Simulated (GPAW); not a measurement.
# HfS2 (2H monolayer): G0W0 with GPAW, start to end

Aim: the G0W0 gap of HfS2 (2H monolayer) on PBE, step by step.

Program: GPAW 26.7.0. Level of theory: PBE and many-body steps on it, plane waves. Results are calculated unless marked as measured.

Most raw output is cut from this account.

## (1) Set-up

The cell holds 3 atoms: 1 Hf and 2 S. Cell: a = 3.648 Å, b = 3.648 Å, c = 14.600 Å, α = 90.0°, β = 90.0°, γ = 120.0°. Vacuum lies along c.

The start is a generated structure, not a measured one. Spin-orbit coupling is left out unless a step names it.

## (2) Relaxation

This step: GPAW 26.7.0; DFT, PBE, plane waves, PAW.

Gaps follow bond lengths, so the structure is brought to rest first.

run.py reads:

```python
import json
import numpy as np
from gpaw.mpi import world
from ase import Atoms
from ase.constraints import FixSymmetry
from ase.filters import FrechetCellFilter
from ase.optimize import BFGS
from gpaw import GPAW, PW, FermiDirac

atoms = Atoms(['Hf', 'S', 'S'],
    cell=[[3.6483747200, 0.0000000000, 0.0000000000],
      [-1.8241873600, 3.1595851900, 0.0000000000],
      [0.0000000000, 0.0000000000, 14.6000000000]],
    scaled_positions=[[0.3333333333, 0.6666666667, 0.5000000000],
      [0.6666666667, 0.3333333333, 0.6219928987],
      [0.6666666667, 0.3333333333, 0.3780071013]],
    pbc=(True, True, False))
atoms.set_constraint(FixSymmetry(atoms))
atoms.calc = GPAW(mode=PW(550),
    xc='PBE',
    kpts={'size': (9, 9, 1), 'gamma': True},
    occupations=FermiDirac(0.02),
    convergence={'density': 1e-5},
    txt='relax.txt')
steps = []
opt = BFGS(FrechetCellFilter(atoms, mask=[1, 1, 0, 0, 0, 1]), logfile='bfgs.log')
opt.attach(lambda: steps.append([atoms.get_potential_energy(), atoms.cell[:], atoms.positions.copy(), atoms.get_forces()]))
converged = opt.run(fmax=0.03, steps=50)
res = {'converged': bool(converged), 'steps': steps, 'cell': atoms.cell[:], 'frac': atoms.get_scaled_positions()}

if world.rank == 0:
    with open('result.json', 'w') as f:
        json.dump(res, f, default=lambda x: x.tolist())
```

The run is started by

```bash
$ mpirun -n 8 gpaw python run.py
```

Run time: 37 s. Hardware: 8 MPI ranks of Arm Neoverse V1, shared host; peak memory 1.6 GiB.

The steps of the relaxation:

```
step  energy less that of the first step (eV)  largest force (eV/Å)
   1                                   0.0000                2.7859
   2                                  -0.2558                2.3878
   3                                  -0.7580                0.5963
   4                                  -0.7845                0.2066
   5                                  -0.7866                0.0507
   6                                  -0.7868                0.0265
   7                                  -0.7875                0.0217
   8                                  -0.7877                0.0146
```

The atoms that moved most (Å):

```
atom     dx     dy      dz  length
  S3  0.000  0.000   0.213   0.213
  S2  0.000  0.000  -0.213   0.213
```

The relaxed structure:

```xyz
3
Lattice="3.5420 0.0000 0.0000 -1.7710 3.0675 0.0000 0.0000 0.0000 14.6000" Properties=species:S:1:pos:R:3
Hf    0.0000    2.0450    7.3000
S     1.7710    1.0225    8.8682
S     1.7710    1.0225    5.7318
```

## (3) Ground state

The ground-state density comes first.

run.py reads:

```python
import json
import numpy as np
from gpaw.mpi import world
from ase import Atoms
from gpaw import GPAW, PW, FermiDirac

atoms = Atoms(['Hf', 'S', 'S'],
    cell=[[3.5419865593, 0.0000000000, 0.0000000000],
      [-1.7709932796, 3.0674503402, 0.0000000000],
      [0.0000000000, 0.0000000000, 14.6000000000]],
    scaled_positions=[[0.3333333333, 0.6666666667, 0.5000000000],
      [0.6666666667, 0.3333333333, 0.6074086931],
      [0.6666666667, 0.3333333333, 0.3925913069]],
    pbc=(True, True, False))
calc = GPAW(mode=PW(450),
    xc='PBE',
    kpts={'size': (12, 12, 1), 'gamma': True},
    occupations=FermiDirac(0.001),
    nbands=-7,
    convergence={'density': 1e-6, 'bands': -3},
    maxiter=100,
    txt='gs.txt')
atoms.calc = calc
res = {'energy': atoms.get_potential_energy()}
kpts = calc.get_ibz_k_points()
res['kpts'] = kpts
res['eigenvalues'] = [calc.get_eigenvalues(kpt=k) for k in range(len(kpts))]
res['n_electrons'] = calc.get_number_of_electrons()
calc.write('gs.gpw')

if world.rank == 0:
    with open('result.json', 'w') as f:
        json.dump(res, f, default=lambda x: x.tolist())
```

The run is started by

```bash
$ mpirun -n 8 gpaw python run.py
```

Run time: 9.9 s. Hardware: 8 MPI ranks; peak memory 1.3 GiB; 78 s of CPU time.

Numbers from this step:

```yaml
total_energy: -19.78 eV
gap: 1.102 eV
k_of_the_valence_top: 0.1667, -0.0833, 0
k_of_the_conduction_bottom: 0.4167, 0, 0
least_direct_gap: 1.361 eV
```

The gap is indirect, with the least direct gap 0.26 eV higher.

## (4) Empty states on the mesh, 12×12×1 mesh, 267 bands

The sums over transitions need many empty states on a uniform mesh; this step solves for them.

run.py reads:

```python
import json
import numpy as np
from gpaw.mpi import world
from gpaw import GPAW

calc = GPAW('gs.gpw').fixed_density(kpts={'size': (12, 12, 1), 'gamma': True},
    parallel={'domain': 1, 'band': 1},
    txt='nscf.txt')
calc.diagonalize_full_hamiltonian(nbands=267)
calc.write('full.gpw', mode='all')
res = {}
kpts = calc.get_ibz_k_points()
res['kpts'] = kpts
res['eigenvalues'] = [calc.get_eigenvalues(kpt=k) for k in range(len(kpts))]
res['n_electrons'] = calc.get_number_of_electrons()

if world.rank == 0:
    with open('result.json', 'w') as f:
        json.dump(res, f, default=lambda x: x.tolist())
```

The run is started by

```bash
$ mpirun -n 8 gpaw python run.py
```

Run time: 3.1 min. Hardware: 8 MPI ranks; peak memory 8.9 GiB.

This step gave:

```yaml
gap: 1.102 eV
k_of_the_valence_top: 0.1667, -0.0833, 0
k_of_the_conduction_bottom: 0.4167, 0, 0
least_direct_gap: 1.361 eV
k_points_computed: 19
lowest_point_of_the_top_converged_band_above_the_valence_top: 76.4577 eV
```

On this mesh the gap is 1.102 eV.

## (5) Screening and self-energy, 12×12×1 mesh, 119 bands, screening to 48 eV

G0W0 replaces the xc potential by the self-energy, built once from these orbitals. Only a window of levels is corrected, while the sums run over the empty bands that the input names.

This step: G0W0 on PBE, plane waves, PAW.

run.py reads:

```python
import json
import numpy as np
from gpaw.mpi import world
from gpaw.response.g0w0 import G0W0

gw = G0W0('full.gpw',
    filename='gw',
    kpts=[0, 2, 12],
    bands=(10, 14),
    ecut=48,
    nbands=119,
    truncation='2D',
    integrate_gamma='sphere',
    q0_correction=True,
    frequencies={'type': 'nonlinear', 'domega0': 0.15, 'omega2': 15.0},
    eta=0.1,
    nblocksmax=True)
gw.calculate()
res = {mode: {k: v for k, v in r.items() if k != 'sigma_eskwn'}
       for mode, r in gw.all_results.items()}

if world.rank == 0:
    with open('result.json', 'w') as f:
        json.dump(res, f, default=lambda x: x.tolist())
```

The run is started by

```bash
$ mpirun -n 8 gpaw python run.py
```

The job ended after 4.8 min (8 MPI ranks; peak memory 3.9 GiB).

Numbers from this step:

```yaml
g0w0_gap_on_the_points_computed: 2.495 eV
least_direct_g0w0_gap_on_the_computed_points: 2.741 eV
z_at_the_valence_top: 0.7377
z_at_the_conduction_bottom: 0.7613
starting_gap_on_the_mesh: 1.102 eV
k_of_the_valence_top: 0.1667, -0.0833, 0
k_of_the_conduction_bottom: 0.4167, 0, 0
```

The gap on the mesh goes from 1.10 eV to 2.49 eV, a correction of +1.39 eV.

Limits: finite bands, cutoff and mesh; no spin-orbit coupling. v1 is the top filled band, c1 the lowest empty one. Levels before and after the correction, in eV, zero at the valence-band top of each column:

```
           conduction bottom  valence top
Kohn-Sham               1.10         0.00
     G0W0               2.49         0.00
```

```
                         level  energy (eV)
Kohn-Sham  (0.167 -0.083 0) v2       -0.803
Kohn-Sham  (0.167 -0.083 0) v1        0.000
Kohn-Sham  (0.167 -0.083 0) c1        2.312
Kohn-Sham  (0.167 -0.083 0) c2        4.184
Kohn-Sham       (0.417 0 0) v2       -0.649
Kohn-Sham       (0.417 0 0) v1       -0.259
Kohn-Sham       (0.417 0 0) c1        1.102
Kohn-Sham       (0.417 0 0) c2        4.720
     G0W0  (0.167 -0.083 0) v2       -0.663
     G0W0  (0.167 -0.083 0) v1        0.000
     G0W0  (0.167 -0.083 0) c1        3.885
     G0W0  (0.167 -0.083 0) c2        5.966
     G0W0       (0.417 0 0) v2       -0.561
     G0W0       (0.417 0 0) v1       -0.246
     G0W0       (0.417 0 0) c1        2.495
     G0W0       (0.417 0 0) c2        6.533
```

## (6) Where the time went

Times are wall times on 8 MPI ranks of Arm Neoverse V1, shared host, good to a factor of about two.

```
                     step     time  share  memory (GiB)
               relaxation     37 s    7 %           1.6
             ground state    9.9 s    2 %           1.3
 empty states on the mesh  3.1 min   35 %           8.9
screening and self-energy  4.8 min   55 %           3.9
```

## (7) Results

| Item | Value |
| --- | --- |
| PBE gap | 1.10 eV, indirect |
| G0W0 gap on the mesh | 2.49 eV |
| GW settings | 12×12×1 mesh, 119 bands, screening to 48 eV, full frequency, Hilbert transform |
| known limits | not at the basis limit; no spin-orbit coupling |

In words: G0W0 moves the gap on the mesh from 1.10 eV to 2.49 eV (+1.39 eV), with Z of 0.74 and 0.76 at the edges. Only 3 of the mesh's irreducible points were corrected, so a valley elsewhere could overtake. The dearest step here is «screening and self-energy». Bands and cutoff are finite, so the gap is not at the basis limit. The miss can reach some tenths of an eV and take either sign; the mesh is an error of its own. These stock PAW sets were not made for GW; the filled d or f shell of Hf lies in the frozen core, which bears on start and correction. In the G0W0 run levels were corrected at 3 k points alone, so a gap called «on the mesh» is the least over those, and an edge elsewhere would be missed. The many-body steps are scalar-relativistic: spin-orbit coupling is not in them.

[Paths, hosts, dates, memory and timing lines, banners, echoed tables and standing remarks are left out of the program output.]

[Logs are printed without paths, hosts, clocks, repeated set-up lines and the standing remarks that a program may print on its own settings, such as how far it seeks lower states.]

[Runs of the session that timed out or met a known fault of the program may be left out.]

[Hosts, paths, dates, database ids (printed as entryN), source tags and the programs' standing remarks are cut or masked in the printed files.]
